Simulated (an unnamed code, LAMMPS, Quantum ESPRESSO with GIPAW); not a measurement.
# Melt-quench, DFT and GIPAW on a model silicon aluminium oxynitride glass

Wanted: shieldings and quadrupolar couplings for each kind of site. The system is a silicon aluminium oxynitride glass of 25 atoms, Si6Al2Ca2O11N4.

### 1. Melt and quench

A disordered network takes many picoseconds of dynamics to form, which is cheap only with a classical potential.

3 SiO2, 1 Si3N4, 1 Al2O3 and 2 CaO are placed at random in a cube, melted at 3500 K and cooled at 20 K/ps under a pair potential with partial charges, then annealed from 600 K and put through a short minimisation. The parameters are a working set for making starting structures, not a validated force field for this composition.

glass.data reads:

```
glass

25 atoms
5 atom types

0 6.8683 xlo xhi
0 6.8683 ylo yhi
0 6.8683 zlo zhi

Masses

1 28.085 # Si
2 26.982 # Al
3 40.078 # Ca
4 15.999 # O
5 14.007 # N

Atoms # charge

1 1 2.4000 1.6502 4.1464 0.5626
2 1 2.4000 4.7846 6.3354 5.1851
3 1 2.4000 6.1018 5.2356 3.5109
4 1 2.4000 4.0313 0.2254 0.7390
5 1 2.4000 2.1104 5.8970 3.5487
6 1 2.4000 3.8079 2.2679 2.2882
7 2 1.8000 1.6066 4.5217 2.4985
8 2 1.8000 2.2897 2.8754 5.7155
9 3 1.2000 1.6449 6.5342 6.5126
10 3 1.2000 6.2670 3.0634 2.5005
11 4 -1.2000 6.6318 6.7348 5.1163
12 4 -1.2000 4.9329 3.9290 0.0834
13 4 -1.2000 0.9111 1.4599 4.9129
14 4 -1.2000 0.2416 2.4092 0.0278
15 4 -1.2000 1.8895 0.1117 2.1120
16 4 -1.2000 3.8567 1.8786 6.7736
17 4 -1.2000 1.0745 3.1247 4.2007
18 4 -1.2000 6.0318 3.3998 4.3315
19 4 -1.2000 3.9773 4.3976 3.5221
20 4 -1.2000 6.8185 4.1743 6.4258
21 4 -1.2000 3.8931 2.8802 4.5941
22 5 -1.8000 5.2286 1.3027 1.9371
23 5 -1.8000 3.0069 0.1411 5.3212
24 5 -1.8000 6.5051 6.0411 0.0913
25 5 -1.8000 0.0010 5.9599 1.9407
```

in.glass reads:

```
units metal
atom_style charge
boundary p p p
read_data glass.data
pair_style hybrid/overlay coul/dsf 0.25 8.0 pedone 5.5
pair_coeff * * coul/dsf
pair_coeff 1 1 pedone 0 1 1 20 # Si-Si
pair_coeff 1 2 pedone 0 1 1 20 # Si-Al
pair_coeff 1 3 pedone 0 1 1 20 # Si-Ca
pair_coeff 1 4 pedone 0.340554 2.0067 2.1 1 # Si-O
pair_coeff 1 5 pedone 0.44272 2.0067 2.2 1 # Si-N
pair_coeff 2 2 pedone 0 1 1 20 # Al-Al
pair_coeff 2 3 pedone 0 1 1 20 # Al-Ca
pair_coeff 2 4 pedone 0.361581 1.900442 2.164818 0.9 # Al-O
pair_coeff 2 5 pedone 0.470055 1.900442 2.264818 0.9 # Al-N
pair_coeff 3 3 pedone 0 1 1 20 # Ca-Ca
pair_coeff 3 4 pedone 0.030211 2.241334 2.923245 5 # Ca-O
pair_coeff 3 5 pedone 0.0392743 2.241334 3.023245 5 # Ca-N
pair_coeff 4 4 pedone 0.042395 1.379316 3.618701 22 # O-O
pair_coeff 4 5 pedone 0.042395 1.379316 3.763449 22 # O-N
pair_coeff 5 5 pedone 0.042395 1.379316 3.913987 22 # N-N
neigh_modify every 1 delay 0 check yes one 4000
minimize 1e-6 1e-6 300 3000
reset_timestep 0
timestep 0.001
velocity all create 3500 172 mom yes rot yes
thermo_style custom step temp pe press vol density
thermo 5000
fix 1 all nvt temp 3500 3500 0.1
run 20000
unfix 1
timestep 0.002
thermo 6666
dump 1 all custom 16000 quench.dump id type xs ys zs
dump_modify 1 sort id
fix 2 all nvt temp 3500 300 0.1
run 80000
unfix 2
undump 1
thermo 2500
fix 3 all npt temp 600 300 0.1 iso 1.0 1.0 1.0
run 15000
unfix 3
fix 4 all box/relax iso 0.0
minimize 1e-10 1e-8 2000 20000
write_dump all custom final.dump id type xs ys zs modify sort id
```

Started as:

```console
$ lmp -in in.glass -log none -nocite
```

Numbers of over 12 decimals in the logs are rounded to 6 here.

Log:

```text
LAMMPS
  orthogonal box = (0 0 0) to (6.8683 6.8683 6.8683)
  25 atoms
   Step          Temp          E_pair         E_mol          TotEng         Press
         0   0             -206.30262      0             -206.30262      445784.27
        72   0             -438.34105      0             -438.34105      25361.72
Loop on 1 procs for 72 steps with 25 atoms
Minimization stats:
  Stopping criterion = linesearch alpha is zero
  Energy initial, next-to-last, final =
     -206.302617315677    -438.3410510363    -438.3410510363
   Step          Temp          PotEng         Press          Volume        Density
         0   3500          -438.34105      61156.134      324.00206      2.7401127
      5000   3695.6173     -430.48047      99205.053      324.00206      2.7401127
     10000   3562.292      -428.1657       50933.353      324.00206      2.7401127
     15000   3450.4519     -431.88584      136174.79      324.00206      2.7401127
     20000   3694.6147     -428.10073      64894.731      324.00206      2.7401127
Loop on 1 procs for 20000 steps with 25 atoms
   Step          Temp          PotEng         Press          Volume        Density
     20000   3694.6147     -428.10073      64894.731      324.00206      2.7401127
     26664   3249.1413     -425.0019       61961.847      324.00206      2.7401127
     33330   2328.627      -428.75379     -64187.95       324.00206      2.7401127
     39996   2609.767      -431.38775      49796.71       324.00206      2.7401127
     46662   2826.9674     -433.14567     -13562.075      324.00206      2.7401127
     53328   2109.2678     -430.24541      53559.856      324.00206      2.7401127
     59994   1897.336      -432.23105      82260.92       324.00206      2.7401127
     66660   1424.3013     -435.88574      42515.757      324.00206      2.7401127
     73326   1099.7659     -435.97386      24928.737      324.00206      2.7401127
     79992   974.38493     -437.0997      -1377.4484      324.00206      2.7401127
     86658   729.46101     -438.58651      12158.364      324.00206      2.7401127
     93324   630.92434     -439.38013     -11308.622      324.00206      2.7401127
     99990   366.59589     -440.08138      5831.7622      324.00206      2.7401127
    100000   322.22119     -439.95428      10810.326      324.00206      2.7401127
Loop on 1 procs for 80000 steps with 25 atoms
   Step          Temp          PotEng         Press          Volume        Density
    100000   322.22119     -439.95428      10810.326      324.00206      2.7401127
    102500   414.82742     -439.08927      1608.1809      329.35566      2.6955728
    105000   336.2102      -439.24827      26424.702      322.97324      2.7488412
    107500   462.48437     -439.45956      9599.2765      327.68206      2.7093401
    110000   433.33108     -439.59608     -13499.159      334.45375      2.6544841
    112500   328.99934     -439.93587      23562.437      323.27597      2.7462671
    115000   253.25776     -439.99301      10961.34       327.96073      2.707038
Loop on 1 procs for 15000 steps with 25 atoms
WARNING: Energy due to 1 extra global DOFs will be included in minimizer energies
   Step          Temp          PotEng         Press          Volume        Density
    115000   253.25776     -439.99301      10961.34       327.96073      2.707038
    115011   253.25776     -439.99872      8459.2339      328.38015      2.7035805
Loop on 1 procs for 11 steps with 25 atoms
Minimization stats:
  Stopping criterion = energy tolerance
  Energy initial, next-to-last, final =
     -439.993013729977  -439.998724679927  -439.998724692848
```

### 2. Relaxation by DFT

NMR parameters follow bond lengths and angles closely, so the start is relaxed by DFT first. Cell and atoms are free.

This step: DFT, PBE, plane waves, PAW, scalar-relativistic, relaxation; PAW set soft_1 (unnamed code).

input.yaml reads:

```yaml
crystal:
  lattice:
    - [6.8990977549, 0.0, 0.0]
    - [0.0, 6.8990977549, 0.0]
    - [0.0, 0.0, 6.8990977549]
  atoms:
    - { symbol: Si, position: [0.167616, 0.460412, 0.222934] }
    - { symbol: Si, position: [0.789471, 0.877684, 0.213902] }
    - { symbol: Si, position: [0.894988, 0.21535, 0.940779] }
    - { symbol: Si, position: [0.942565, 0.637165, 0.582197] }
    - { symbol: Si, position: [0.471471, 0.166744, 0.082533] }
    - { symbol: Si, position: [0.030632, 0.994032, 0.583887] }
    - { symbol: Al, position: [0.25109, 0.788394, 0.929629] }
    - { symbol: Al, position: [0.636587, 0.553257, 0.911999] }
    - { symbol: Ca, position: [0.417632, 0.776794, 0.459473] }
    - { symbol: Ca, position: [0.30928, 0.330134, 0.701663] }
    - { symbol: O, position: [0.948024, 0.150775, 0.724812] }
    - { symbol: O, position: [0.910327, 0.020374, 0.084045] }
    - { symbol: O, position: [0.764719, 0.582174, 0.708454] }
    - { symbol: O, position: [0.360149, 0.333924, 0.214463] }
    - { symbol: O, position: [0.57936, 0.021392, 0.223022] }
    - { symbol: O, position: [0.334865, 0.041868, 0.931888] }
    - { symbol: O, position: [0.241417, 0.700994, 0.170313] }
    - { symbol: O, position: [0.710054, 0.689436, 0.104181] }
    - { symbol: O, position: [0.077037, 0.780829, 0.734087] }
    - { symbol: O, position: [0.407019, 0.633306, 0.833654] }
    - { symbol: O, position: [0.226244, 0.052988, 0.507637] }
    - { symbol: "N", position: [0.876323, 0.85646, 0.447312] }
    - { symbol: "N", position: [0.643873, 0.285719, 0.950742] }
    - { symbol: "N", position: [0.042504, 0.384464, 0.02351] }
    - { symbol: "N", position: [0.096254, 0.501106, 0.461707] }
  symmetry: { detect: false }
kpoints:
  mp_grid: { grid: [2, 2, 2] }
scf:
  occupations: { method: fermi_dirac, width: 0.05 }
hamiltonian:
  xc: pbe
  pseudopotentials: { kind: paw, paw: { folder: soft_1 } }
output:
  forces: true
  stress: true
relax:
  f_tol: 0.04
  max_steps: 160
  escape_saddle: false
  cell: { stress_tol: 0.4, fix: [] }
```

Started as:

```console
$ dft run input.yaml --threads 4 --pin off --max-ram 14336MiB --backend cpu --events-out ev --progress --plain --runs-dir out
```

Log:

```text
Engine: dft, aarch64-unknown-linux-gnu
Pseudopotentials: kind: paw
Pseudopotential: Si, paw, valence charge 4, recommended cutoff 420 eV (normal), soft_1/Si.paw
Pseudopotential: Al, paw, valence charge 3, recommended cutoff 420 eV (normal), soft_1/Al.paw
Pseudopotential: Ca, paw, valence charge 10, recommended cutoff 420 eV (normal), soft_1/Ca.paw
Pseudopotential: O, paw, valence charge 6, recommended cutoff 420 eV (normal), soft_1/O.paw
Pseudopotential: N, paw, valence charge 5, recommended cutoff 420 eV (normal), soft_1/N.paw
Functional definition: PBE
  parameter kappa = 0.804
  parameter beta = 0.066725
  exchange = pbe_x(kappa = kappa, mu = beta*pi^2/3)
  correlation = pbe_c(beta = beta)
Crystal: 25 atoms, lattice volume = 328.380 Å³
Basis set: ecut = 420 eV, 6403 PW (Γ), exchange–correlation on 96×96×96 points (8 copies of the dense FFT grid, shifted against one another)
Bands: 93, of which v1, the nominal top of the filled ones, is band 68 counted from 1 (67 counted from 0)
Symmetry: 1 space group operations
k-points: 8
Non-local potential: Si, projectors of the file, l = 0: 2, l = 1: 2, l = 2: 1
Non-local potential: Al, projectors of the file, l = 0: 2, l = 1: 2, l = 2: 1
Non-local potential: Ca, projectors of the file, l = 0: 3, l = 1: 2, l = 2: 2
Non-local potential: O, projectors of the file, l = 0: 2, l = 1: 2, l = 2: 1
Non-local potential: N, projectors of the file, l = 0: 2, l = 1: 2, l = 2: 1
PAW form: soft (Blöchl's): semilocal exchange-correlation on the pseudo side does not see the compensation charge
PAW one-centre angular grid: Si, 110 points (default); XC on 64 Gauss nodes
PAW one-centre angular grid: Al, 110 points (default); XC on 64 Gauss nodes
PAW one-centre angular grid: Ca, 110 points (default); XC on 64 Gauss nodes
PAW one-centre angular grid: O, 110 points (default); XC on 64 Gauss nodes
PAW one-centre angular grid: N, 110 points (default); XC on 64 Gauss nodes
Initial density: superposition of atomic densities (chi_scale 0.1, normalization cell, long waves kept (reshape's long-wave potential 0.36 eV rms))
Initial wavefunctions: pseudopotential atomic-orbital guess
Functional: x = pbe(κ = 0.804, μ = 0.219515), c = pbe(β = 0.066725)
SCF iter   1: F=—  HF=-16347.551574 eV  |F-HF|=—  |Δ(HF+E_count)|=         —  Δρ=1.16e-1  dr2=5.74e1  ethr=3.10e-3  ⟨swp⟩=10.0  Hψ=4261  notcnv=0  defer=66
preconditioner: auto → Resta (q_TF=auto, 2.356 Å⁻¹)  ε∞=4.0  [insulator: Δε(μ)=2.288 eV  Ē_g=13.056 eV  σ=0.050 eV  W_gap=1.00  n_scr=80 (ndim 8)  ℏωp=22.4 eV  f_vac=0.037  D(μ)=0.00/eV (n_scr^D=0)  ε∞_Penn≈4.0]
SCF iter   2: F=—  HF=-16331.523314 eV  |F-HF|=—  |Δ(HF+E_count)|=    1.60e1  Δρ=4.38e-2  dr2=8.02e0  ethr=3.10e-3  ⟨swp⟩=3.1  Hψ=1613  notcnv=0  defer=122
SCF iter   3: F=—  HF=-16329.612244 eV  |F-HF|=—  |Δ(HF+E_count)|=    1.91e0  Δρ=1.94e-2  dr2=1.80e0  ethr=3.10e-3  ⟨swp⟩=3.2  Hψ=1514  notcnv=0  defer=124
SCF iter   4: F=—  HF=-16329.245535 eV  |F-HF|=—  |Δ(HF+E_count)|=   3.67e-1  Δρ=6.38e-3  dr2=1.62e-1  ethr=1.32e-3  ⟨swp⟩=4.5  Hψ=1272  notcnv=0  defer=130
SCF iter   5: F=—  HF=-16329.251330 eV  |F-HF|=—  |Δ(HF+E_count)|=   5.79e-3  Δρ=3.03e-3  dr2=3.47e-2  ethr=1.19e-4  ⟨swp⟩=2.4  Hψ=1307  notcnv=0  defer=140
SCF iter   6: F=—  HF=-16329.259794 eV  |F-HF|=—  |Δ(HF+E_count)|=   8.46e-3  Δρ=1.05e-3  dr2=5.50e-3  ethr=2.55e-5  ⟨swp⟩=2.0  Hψ=1045  notcnv=0  defer=140
SCF iter   7: F=—  HF=-16329.265742 eV  |F-HF|=—  |Δ(HF+E_count)|=   5.95e-3  Δρ=5.71e-4  dr2=1.00e-3  ethr=4.04e-6  ⟨swp⟩=2.0  Hψ=1094  notcnv=0  defer=140
SCF iter   8: F=—  HF=-16329.266104 eV  |F-HF|=—  |Δ(HF+E_count)|=   3.62e-4  Δρ=2.38e-4  dr2=1.85e-4  ethr=7.35e-7  ⟨swp⟩=2.0  Hψ=1028  notcnv=0  defer=140
SCF iter   9: F=—  HF=-16329.266276 eV  |F-HF|=—  |Δ(HF+E_count)|=   1.72e-4  Δρ=6.81e-5  dr2=1.95e-5  ethr=1.36e-7  ⟨swp⟩=2.0  Hψ=1004  notcnv=0  defer=140
[...]
SCF converged after 5 iterations
Free energy (F): -16332.160437 eV
Harris-Foulkes:  -16332.160437 eV  (|F-HF|=6.32e-9)
Internal energy: -16332.160437 eV  (E = F + TS)
E sigma→0 (E₀):  -16332.160437 eV
Fermi energy:    6.936222 eV
--- Per-component energies (eV) ---
  E_band       = -578.145583
  E_kinetic    = 3236.058232
  E_local      = -7994.082600  (includes V_loc(G=0)·N_el)
  E_nonlocal   = 1043.098420
  E_hartree    = 2928.199408
  E_xc         = -1711.141717
  E_vxc        = -1989.616105  (∫ρ·V_xc dr)
  E_paw        = -8050.251335  (= ΣΔE_a)
  E_vpaw       = -730.014491  (= ΣTr[D̂ρ^β])
  E_aug_tail   = 0.012561  (compensation charges beyond the density's cutoff)
  E_ewald      = -5784.053407
  E_smearing   = -0.000000  (= −TS)
  E_closure    = -0.000000  (closes the sum)
  Σ components = -16332.160437   (vs F -16332.160437, Δ=0.00e0)
--- Forces (eV/Å), atoms counted from 1 ---
  atom   1  Si     0.00951728     0.00744134    -0.00609976
  atom   2  Si    -0.00460464     0.01526848     0.00783989
  atom   3  Si    -0.00020919     0.00581855     0.01068716
  atom   4  Si    -0.00569312     0.01166862    -0.00184082
  atom   5  Si     0.00133312     0.00581197     0.00555698
  atom   6  Si     0.00273556    -0.00981223    -0.00072113
  atom   7  Al     0.00854131    -0.00621782     0.00755899
  atom   8  Al    -0.00531630     0.01115322    -0.00236566
  atom   9  Ca     0.00856927    -0.00303462     0.00175478
  atom  10  Ca     0.01776783     0.02469382     0.00768779
  atom  11  O     -0.00611211    -0.00405019    -0.00283857
  atom  12  O      0.00184102    -0.01124328     0.00087884
  atom  13  O      0.01074778     0.00191532    -0.00668785
  atom  14  O      0.00078303    -0.00186190     0.00058939
[...]
atom  21  O     -0.00665322     0.01015347     0.00347090
  atom  22  N     -0.00894516    -0.01718213    -0.00998931
  atom  23  N      0.00065563    -0.01795256     0.00167390
  atom  24  N     -0.01015991    -0.00156799    -0.00247841
  atom  25  N      0.00019507    -0.00750719     0.00147933
  max |Σ_I F_I| component: 1.97e-5 eV/Å
--- Stress (GPa, compression-positive) ---
        0.236581       0.074589      -0.110931
        0.074592       0.168275      -0.070145
       -0.110926      -0.070135      -0.061337
  P = ⅓ Tr σ = 0.1145 GPa (1.145 kbar)
--- Relaxed structure (8 steps of the walk, 8 accepted, 1 SCFs on fresh bases) ---
  F+E_penalty+E_count = -16332.16043709 eV   max|allowed force component| = 2.469e-2 eV/Å   (the final SCF, on the basis selected at the relaxed cell)
  cell:  # Å, volume = 328.4105 Å³
    - [7.080187, 0.00751638, -0.171119]
    - [0.00751638, 7.024224, -0.159185]
    - [-0.171119, -0.159185, 6.611239]
  atoms:
    - { symbol: Si, position: [0.169103, 0.471232, 0.212699] }
    - { symbol: Si, position: [0.782415, 0.900263, 0.208718] }
    - { symbol: Si, position: [0.882865, 0.228090, 0.952117] }
    - { symbol: Si, position: [0.939129, 0.631100, 0.559090] }
    - { symbol: Si, position: [0.486099, 0.176983, 0.105291] }
    - { symbol: Si, position: [0.031212, 0.973949, 0.598809] }
    - { symbol: Al, position: [0.269550, 0.790539, 0.935535] }
    - { symbol: Al, position: [0.639157, 0.550104, 0.888982] }
    - { symbol: Ca, position: [0.437525, 0.779513, 0.463685] }
    - { symbol: Ca, position: [0.253717, 0.320111, 0.709906] }
    - { symbol: O, position: [0.930537, 0.152023, 0.714190] }
    - { symbol: O, position: [0.917859, 0.033709, 0.084411] }
    - { symbol: O, position: [0.748717, 0.560132, 0.654745] }
    - { symbol: O, position: [0.368589, 0.337273, 0.236041] }
    - { symbol: O, position: [0.594946, 0.034222, 0.270197] }
    - { symbol: O, position: [0.346504, 0.033463, 0.960117] }
    - { symbol: O, position: [0.255631, 0.691150, 0.173757] }
    - { symbol: O, position: [0.700081, 0.711583, 0.090716] }
    - { symbol: O, position: [0.059030, 0.784096, 0.754018] }
    - { symbol: O, position: [0.411892, 0.630628, 0.790708] }
    - { symbol: O, position: [0.238783, 0.025813, 0.533290] }
    - { symbol: N, position: [0.883279, 0.841960, 0.435701] }
    - { symbol: N, position: [0.645076, 0.294112, 0.963020] }
    - { symbol: N, position: [0.044833, 0.398977, -0.00029933] }
    - { symbol: N, position: [0.092972, 0.484751, 0.453382] }
```

The job ended after 31 s (4 threads of Arm Neoverse V2, shared host; peak memory 1 GiB).

Relaxation path:

| step | energy less that of the first step (eV) | largest force component (eV/Å) | pressure (GPa) | volume (Å³) |
| --- | --- | --- | --- | --- |
| 1 | 0.0000 | 4.1786 | 4.82 | 328.38 |
| 2 | -1.6019 | 2.2782 | 2.82 | 330.26 |
| 3 | -2.5760 | 0.6943 | -0.01 | 332.57 |
| 4 | -2.7822 | 0.5399 | -0.07 | 330.52 |
| 5 | -2.8474 | 0.1549 | -0.14 | 329.97 |
| 6 | -2.8683 | 0.0899 | -0.03 | 329.21 |
| 7 | -2.8722 | 0.0548 | -0.07 | 328.79 |
| 8 | -2.8734 | 0.0247 | 0.02 | 328.41 |
| 9* | -2.8938 | 0.0247 | 0.11 | 328.41 |

Relaxation steps marked * repeat the geometry before them on a plane-wave basis chosen anew for their cell, so energy and pressure can jump there.

| cell as run | before | after | change |
| --- | --- | --- | --- |
| a (Å) | 6.899 | 7.082 | +2.7 % |
| b (Å) | 6.899 | 7.026 | +1.8 % |
| c (Å) | 6.899 | 6.615 | -4.1 % |
| α (°) | 90.00 | 92.68 | +3.0 % |
| β (°) | 90.00 | 92.87 | +3.2 % |
| γ (°) | 90.00 | 89.85 | -0.2 % |
| volume (Å³/atom) | 13.14 | 13.14 | +0.0 % |

The atoms that moved most (Å, as changes of fractional coordinates times the final cell):

| atom | dx | dy | dz | length |
| --- | --- | --- | --- | --- |
| Ca10 | -0.395 | -0.072 | 0.066 | 0.407 |
| O13 | -0.104 | -0.146 | -0.349 | 0.392 |
| O15 | 0.102 | 0.083 | 0.307 | 0.334 |
| O20 | 0.042 | -0.012 | -0.284 | 0.288 |
| O21 | 0.084 | -0.195 | 0.172 | 0.273 |
| O16 | 0.078 | -0.063 | 0.186 | 0.211 |
| O18 | -0.068 | 0.158 | -0.091 | 0.194 |
| N24 | 0.021 | 0.106 | -0.160 | 0.193 |

Final coordinates:

```cif
data_structure
_symmetry_space_group_name_H-M 'P 1'
_symmetry_Int_Tables_number 1
_cell_length_a 7.0823
_cell_length_b 7.0260
_cell_length_c 6.6154
_cell_angle_alpha 92.678
_cell_angle_beta 92.868
_cell_angle_gamma 89.847
_cell_volume 328.41
loop_
_atom_site_label
_atom_site_type_symbol
_atom_site_fract_x
_atom_site_fract_y
_atom_site_fract_z
_atom_site_occupancy
Si1 Si 0.16910 0.47123 0.21270 1
Si2 Si 0.78241 0.90026 0.20872 1
Si3 Si 0.88287 0.22809 0.95212 1
Si4 Si 0.93913 0.63110 0.55909 1
Si5 Si 0.48610 0.17698 0.10529 1
Si6 Si 0.03121 0.97395 0.59881 1
Al7 Al 0.26955 0.79054 0.93553 1
Al8 Al 0.63916 0.55010 0.88898 1
Ca9 Ca 0.43752 0.77951 0.46368 1
Ca10 Ca 0.25372 0.32011 0.70991 1
O11 O 0.93054 0.15202 0.71419 1
O12 O 0.91786 0.03371 0.08441 1
O13 O 0.74872 0.56013 0.65474 1
O14 O 0.36859 0.33727 0.23604 1
O15 O 0.59495 0.03422 0.27020 1
O16 O 0.34650 0.03346 0.96012 1
O17 O 0.25563 0.69115 0.17376 1
O18 O 0.70008 0.71158 0.09072 1
O19 O 0.05903 0.78410 0.75402 1
O20 O 0.41189 0.63063 0.79071 1
O21 O 0.23878 0.02581 0.53329 1
N22 N 0.88328 0.84196 0.43570 1
N23 N 0.64508 0.29411 0.96302 1
N24 N 0.04483 0.39898 0.99970 1
N25 N 0.09297 0.48475 0.45338 1
```

(Part 1 of 3 ends here.)

[Banner, clock, file and message-heading lines were taken out of the pw.x and gipaw.x logs.]

[Logs are printed without paths, hosts, clocks, repeated set-up lines and the standing remarks that a program may print on its own settings, such as how far it seeks lower states.]

[Hosts, paths, dates, database ids (printed as entryN), source tags and the programs' standing remarks are cut or masked in the printed files.]

[Where a shifted k mesh is named, it is that of the shielding runs; field gradients and relaxations by the unnamed code can have run on the unshifted mesh.]

[This study's Quantum ESPRESSO runs used a patched development version (8.0dev).]
